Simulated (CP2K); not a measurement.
# NEXAFS of isocyanic acid from linear-response TDDFT

Wanted: line positions and strengths at the O K and C K edges of isocyanic acid.

Calculated with CP2K 2026.2; linear-response TDDFT with core-valence separation, all-electron GAPW.

Most raw output is cut from this account.

## 1. The structure

Bond lengths: N1–C2 1.170 Å, C2–O3 1.173 Å, N1–H4 1.023 Å. Angles: N1–C2–O3 178.5°, C2–N1–H4 109.3°.

## 2. Relaxing the start structure

The start structure is a rough guess, built from the bonding pattern.

File run.inp:

```
&GLOBAL
  PROJECT mol
  RUN_TYPE GEO_OPT
  PRINT_LEVEL LOW
  PREFERRED_DIAG_LIBRARY SCALAPACK
&END GLOBAL
&MOTION
  &GEO_OPT
    OPTIMIZER BFGS
    MAX_ITER 60
    MAX_FORCE 6.0E-4
    MAX_DR 6.0E-3
    RMS_DR 3.0E-3
  &END GEO_OPT
&END MOTION
&FORCE_EVAL
  &DFT
    BASIS_SET_FILE_NAME BASIS_MOLOPT_UZH
    POTENTIAL_FILE_NAME POTENTIAL_UZH
    CHARGE 0
    &MGRID
      CUTOFF 320
      REL_CUTOFF 40
    &END MGRID
    &SCF
      EPS_SCF 1.0E-6
      MAX_SCF 60
    &END SCF
    &XC
      &XC_FUNCTIONAL PBE
      &END XC_FUNCTIONAL
    &END XC
  &END DFT
  &SUBSYS
    &CELL
      ABC 10 10 10
      PERIODIC XYZ
    &END CELL
    &TOPOLOGY
      &CENTER_COORDINATES
      &END CENTER_COORDINATES
    &END TOPOLOGY
    &COORD
      N    -0.728000    0.402700   -0.001100
      C     0.384900    0.107000   -0.209900
      O     1.497100   -0.214200   -0.401800
      H    -1.153900   -0.295500    0.612800
    &END COORD
    &KIND N
      BASIS_SET TZV2P-MOLOPT-PBE-GTH-q5
      POTENTIAL GTH-PBE-q5
    &END KIND
    &KIND C
      BASIS_SET TZV2P-MOLOPT-PBE-GTH-q4
      POTENTIAL GTH-PBE-q4
    &END KIND
    &KIND O
      BASIS_SET TZV2P-MOLOPT-PBE-GTH-q6
      POTENTIAL GTH-PBE-q6
    &END KIND
    &KIND H
      BASIS_SET TZV2P-MOLOPT-PBE-GTH-q1
      POTENTIAL GTH-PBE-q1
    &END KIND
  &END SUBSYS
&END FORCE_EVAL
```

Launch:

```
> OMP_NUM_THREADS=2 cp2k.psmp -i run.inp -o run.out
```

Run time: 62 s. Hardware: 2 threads of Arm Neoverse V1, shared host; peak memory 0.58 GiB; 1.9 min of CPU time.

The optimisation converged. Bond lengths (Å): N1–C2 1.224, C2–O3 1.182, N–H 1.015.

## 3. O K edge, PBEh(45%), aug-cc-pVTZ

One atom of each bonding pattern is excited: O3 (bonded to C).

File run.inp:

```
&GLOBAL
  PROJECT mol
  RUN_TYPE ENERGY
  PRINT_LEVEL LOW
  PREFERRED_DIAG_LIBRARY SCALAPACK
&END GLOBAL
&FORCE_EVAL
  &DFT
    BASIS_SET_FILE_NAME EMSL_BASIS_SETS
    POTENTIAL_FILE_NAME POTENTIAL
    AUTO_BASIS RI_XAS MEDIUM
    CHARGE 0
    &MGRID
      CUTOFF 300
      REL_CUTOFF 50
      NGRIDS 5
    &END MGRID
    &QS
      METHOD GAPW
    &END QS
    &POISSON
      PERIODIC NONE
      PSOLVER WAVELET
    &END POISSON
    &SCF
      SCF_GUESS ATOMIC
      EPS_SCF 1.0E-07
      MAX_SCF 60
    &END SCF
    &XC
      &XC_FUNCTIONAL
        &HYB_GGA_XC_PBEH
          _BETA 0.45
        &END HYB_GGA_XC_PBEH
      &END XC_FUNCTIONAL
      &HF
        FRACTION 0.45
        &MEMORY
          MAX_MEMORY 3000
        &END MEMORY
      &END HF
    &END XC
    &XAS_TDP
      &DONOR_STATES
        DEFINE_EXCITED BY_INDEX
        ATOM_LIST 3
        STATE_TYPES 1s
        N_SEARCH 3
        LOCALIZE
      &END DONOR_STATES
      TAMM_DANCOFF T
      N_EXCITED 30
      GRID O 150 200
      &KERNEL
        RI_REGION 3
        &XC_FUNCTIONAL
          &HYB_GGA_XC_PBEH
            _BETA 0.45
          &END HYB_GGA_XC_PBEH
        &END XC_FUNCTIONAL
        &EXACT_EXCHANGE
          FRACTION 0.45
        &END EXACT_EXCHANGE
      &END KERNEL
    &END XAS_TDP
    &LOCALIZE
    &END LOCALIZE
  &END DFT
  &SUBSYS
    &CELL
      ABC 11 11 11
      PERIODIC NONE
    &END CELL
    &TOPOLOGY
      &CENTER_COORDINATES
      &END CENTER_COORDINATES
    &END TOPOLOGY
    &COORD
      N    -0.713606    0.319928    0.010295
      C     0.458872    0.018278   -0.173171
      O     1.595827   -0.139792   -0.453342
      H    -1.341092   -0.198414    0.616218
    &END COORD
    &KIND N
      BASIS_SET aug-cc-pVTZ
      POTENTIAL ALL
    &END KIND
    &KIND C
      BASIS_SET aug-cc-pVTZ
      POTENTIAL ALL
    &END KIND
    &KIND O
      BASIS_SET aug-cc-pVTZ
      POTENTIAL ALL
    &END KIND
    &KIND H
      BASIS_SET aug-cc-pVTZ
      POTENTIAL ALL
    &END KIND
  &END SUBSYS
&END FORCE_EVAL
```

Wall time 47 s (2 threads); peak memory 1.6 GiB; 80 s of CPU time.

161 basis functions. The leading line of an atom is its first one with 35 % of the strongest within 2.5 eV of its lowest line over the strength cut. The first lines with a strength over 0.0015, states within 0.01 eV together:

```tsv
atom	energy (eV)	states	strength, one atom
O3 (bonded to C)	529.25	1	0.0363
	530.90	1	0.0325
	531.86	1	0.0061
	533.98	1	0.0039
	534.40	1	0.0085
	535.41	1	0.0029
	536.36	1	0.0093
```

On this uncorrected scale the thresholds (GW2X ionisation energy less its shift, from the run below) lie at O3 534.4 eV; lines above them are discretised continuum.

Broadened with Gaussians of full width 0.5 eV, alike atoms added (oscillator strength per eV; rows of zeros left out):

```tsv
E (eV)	sum
528.75	0.004
529.00	0.035
529.25	0.068
529.50	0.033
529.75	0.004
530.25	0.001
530.50	0.011
530.75	0.048
531.00	0.054
531.25	0.016
531.50	0.004
531.75	0.010
532.00	0.009
532.25	0.002
533.50	0.002
533.75	0.006
534.00	0.012
534.25	0.016
534.50	0.015
534.75	0.004
535.00	0.001
535.25	0.004
535.50	0.007
535.75	0.006
536.00	0.006
536.25	0.016
536.50	0.014
536.75	0.004
537.00	0.005
537.25	0.011
537.50	0.012
537.75	0.007
538.00	0.010
538.25	0.010
538.50	0.003
538.75	0.001
539.00	0.006
539.25	0.017
539.50	0.013
539.75	0.004
541.75	0.003
542.00	0.007
542.25	0.006
542.50	0.009
542.75	0.017
543.00	0.014
```

## 4. GW2X correction, O K edge

Changed: GW2X switched on. The orbitals of the earlier run with this functional and basis are copied in, so most of the SCF is skipped.

Changes to run.inp since step 3:

```diff
@@ -25,3 +25,3 @@
     &SCF
-      SCF_GUESS ATOMIC
+      SCF_GUESS RESTART
       EPS_SCF 1.0E-07
@@ -64,2 +64,4 @@
       &END KERNEL
+      &GW2X
+      &END GW2X
     &END XAS_TDP
```

It took 21 s on 2 threads; peak memory 1.7 GiB; 34 s of CPU time.

The closing ENERGY line (-167.818 Ha) differs from the SCF total energy (-168.558 Ha); it is printed after the GW2X step and isn't used here.

Against PBEh(45%) in aug-cc-pVTZ, the leading line moves by +3.05 eV, to 532.30 eV.

```tsv
atom	GW2X shift (eV)	core ionisation energy (eV)	leading line (eV)	term value (eV)
O3	3.05	537.49	532.30	5.19
```

## 5. C K edge, PBEh(45%), aug-cc-pVTZ

One atom of each bonding pattern is excited: C2 (bonded to N and O).

Changes to run.inp since step 4:

```diff
@@ -45,3 +45,3 @@
         DEFINE_EXCITED BY_INDEX
-        ATOM_LIST 3
+        ATOM_LIST 2
         STATE_TYPES 1s
@@ -52,3 +52,3 @@
       N_EXCITED 30
-      GRID O 150 200
+      GRID C 150 200
       &KERNEL
@@ -64,4 +64,2 @@
       &END KERNEL
-      &GW2X
-      &END GW2X
     &END XAS_TDP
```

It took 20 s on 2 threads; peak memory 1.6 GiB; 33 s of CPU time.

161 basis functions. The leading line of an atom is its first one with 35 % of the strongest within 2.5 eV of its lowest line over the strength cut. The first lines with a strength over 0.0015, states within 0.01 eV together:

```tsv
atom	energy (eV)	states	strength, one atom
C2 (bonded to N and O)	283.70	1	0.0791
	285.02	1	0.0815
	293.17	1	0.0022
	293.94	1	0.0052
	294.64	1	0.0036
	295.16	1	0.0028
	295.62	1	0.0049
```

On this uncorrected scale the thresholds (GW2X ionisation energy less its shift, from the run below) lie at C2 290.2 eV; lines above them are discretised continuum.

Broadened with Gaussians of full width 0.5 eV, alike atoms added (oscillator strength per eV; rows of zeros left out):

```tsv
E (eV)	sum
283.00	0.001
283.25	0.016
283.50	0.097
283.75	0.144
284.00	0.053
284.25	0.005
284.50	0.007
284.75	0.067
285.00	0.152
285.25	0.087
285.50	0.012
287.00	0.001
287.25	0.001
289.00	0.001
289.25	0.002
289.50	0.004
289.75	0.003
290.00	0.001
290.75	0.001
291.00	0.002
291.25	0.003
291.50	0.002
291.75	0.001
292.00	0.001
292.25	0.001
292.75	0.001
293.00	0.003
293.25	0.005
293.50	0.004
293.75	0.007
294.00	0.010
294.25	0.005
294.50	0.006
294.75	0.007
295.00	0.006
295.25	0.007
295.50	0.010
295.75	0.008
296.00	0.002
296.25	0.001
296.50	0.006
296.75	0.023
297.00	0.021
297.25	0.007
297.50	0.002
```

## 6. GW2X correction, C K edge

Changed: GW2X switched on. The orbitals of the earlier run with this functional and basis are copied in, so most of the SCF is skipped.

Changes to run.inp since step 5:

```diff
@@ -64,2 +64,4 @@
       &END KERNEL
+      &GW2X
+      &END GW2X
     &END XAS_TDP
```

Run time: 22 s. Hardware: 2 threads; peak memory 1.7 GiB; 35 s of CPU time.

The closing ENERGY line (-167.818 Ha) differs from the SCF total energy (-168.558 Ha); it is printed after the GW2X step and isn't used here.

Against PBEh(45%) in aug-cc-pVTZ, the leading line moves by +5.96 eV, to 289.66 eV.

```tsv
atom	GW2X shift (eV)	core ionisation energy (eV)	leading line (eV)	term value (eV)
C2	5.97	296.14	289.66	6.48
```

## 7. Another functional, O K edge

Changed: functional from PBEh(45%) to PBEh(60%).

Changes to run.inp since step 3:

```diff
@@ -32,3 +32,3 @@
         &HYB_GGA_XC_PBEH
-          _BETA 0.45
+          _BETA 0.60
         &END HYB_GGA_XC_PBEH
@@ -36,3 +36,3 @@
       &HF
-        FRACTION 0.45
+        FRACTION 0.6
         &MEMORY
@@ -57,3 +57,3 @@
           &HYB_GGA_XC_PBEH
-            _BETA 0.45
+            _BETA 0.60
           &END HYB_GGA_XC_PBEH
@@ -61,3 +61,3 @@
         &EXACT_EXCHANGE
-          FRACTION 0.45
+          FRACTION 0.6
         &END EXACT_EXCHANGE
```

Wall time 47 s (2 threads); peak memory 1.6 GiB.

Against PBEh(45%) in aug-cc-pVTZ, the leading line moves by +5.89 eV, to 535.14 eV; the strength of O3's goes from 0.0363 to 0.0419. The next line of O3 over the strength cut lies 1.81 eV higher, against 1.65.

## 8. Another functional, C K edge

Changed: functional from PBEh(45%) to PBE.

Changes to run.inp since step 5:

```diff
@@ -25,3 +25,3 @@
     &SCF
-      SCF_GUESS RESTART
+      SCF_GUESS ATOMIC
       EPS_SCF 1.0E-07
@@ -31,12 +31,5 @@
       &XC_FUNCTIONAL
-        &HYB_GGA_XC_PBEH
-          _BETA 0.45
-        &END HYB_GGA_XC_PBEH
+        &PBE
+        &END PBE
       &END XC_FUNCTIONAL
-      &HF
-        FRACTION 0.45
-        &MEMORY
-          MAX_MEMORY 3000
-        &END MEMORY
-      &END HF
     &END XC
@@ -56,9 +49,5 @@
         &XC_FUNCTIONAL
-          &HYB_GGA_XC_PBEH
-            _BETA 0.45
-          &END HYB_GGA_XC_PBEH
+          &PBE
+          &END PBE
         &END XC_FUNCTIONAL
-        &EXACT_EXCHANGE
-          FRACTION 0.45
-        &END EXACT_EXCHANGE
       &END KERNEL
```

Run time: 24 s. Hardware: 2 threads; peak memory 1 GiB.

Against PBEh(45%) in aug-cc-pVTZ, the leading line moves by -11.65 eV, to 272.05 eV; the strength of C2's goes from 0.0791 to 0.0388. The next line of C2 over the strength cut lies 1.38 eV higher, against 1.32.

## 9. Another basis, O K edge

Changed: basis from aug-cc-pVTZ to 6-311G**.

Changes to run.inp since step 3:

```diff
@@ -84,3 +84,3 @@
     &KIND N
-      BASIS_SET aug-cc-pVTZ
+      BASIS_SET 6-311G**
       POTENTIAL ALL
@@ -88,3 +88,3 @@
     &KIND C
-      BASIS_SET aug-cc-pVTZ
+      BASIS_SET 6-311G**
       POTENTIAL ALL
@@ -92,3 +92,3 @@
     &KIND O
-      BASIS_SET aug-cc-pVTZ
+      BASIS_SET 6-311G**
       POTENTIAL ALL
@@ -96,3 +96,3 @@
     &KIND H
-      BASIS_SET aug-cc-pVTZ
+      BASIS_SET 6-311G**
       POTENTIAL ALL
```

Elapsed: 19 s, on 2 threads; peak memory 0.97 GiB.

Against PBEh(45%) in aug-cc-pVTZ, the leading line moves by -0.17 eV, to 529.08 eV. The next line of O3 over the strength cut lies 1.72 eV higher, against 1.65.

```tsv
atom	energy (eV)	states	strength, one atom
O3 (bonded to C)	529.08	1	0.0367
	530.80	1	0.0325
	532.62	1	0.0173
	535.67	1	0.0073
```

## 10. The O K edge level by level

```tsv
level	exact exchange (%)	O3 (eV)
PBEh(45%)	45	529.25
PBEh(60%)	60	535.14
PBEh(45%) + GW2X	45	532.30
```

Leading lines.

## 11. The C K edge level by level

```tsv
level	exact exchange (%)	C2 (eV)
PBE	0	272.05
PBEh(45%)	45	283.70
PBEh(45%) + GW2X	45	289.66
```

Leading lines.

## 12. Summary of results

```json
{"O 1s ionisation energy, PBEh(45%) + GW2X": "O3 537.49 eV", "C 1s ionisation energy, PBEh(45%) + GW2X": "C2 296.14 eV", "O K edge, leading lines, PBEh(45%) + GW2X": "O3 532.30 eV", "C K edge, leading lines, PBEh(45%) + GW2X": "C2 289.66 eV"}
```

What this shows: At the O K edge the leading line of O3 moves from 529.2 eV (PBEh(45%)) to 535.1 eV (PBEh(60%)); with GW2X it lies at 532.3 eV (PBEh(45%)). At the C K edge the leading line of C2 moves from 272.1 eV (PBE) to 283.7 eV (PBEh(45%)); with GW2X it lies at 289.7 eV (PBEh(45%)). Lines are vertical, at one geometry, with no vibrational structure. GW2X ionisation energies and lines can be off by 1 to 2 eV either way, and a good line position may hide errors that cancel. These values hold no scalar relativity, about 0.4 eV for O 1s. Rydberg lines, and the discretised continuum above threshold, depend on the basis and the box.

[Logs are printed without paths, hosts, clocks, repeated set-up lines and the standing remarks that a program may print on its own settings, such as how far it seeks lower states.]

[Hosts, paths, dates, database ids (printed as entryN), source tags and the programs' standing remarks are cut or masked in the printed files.]
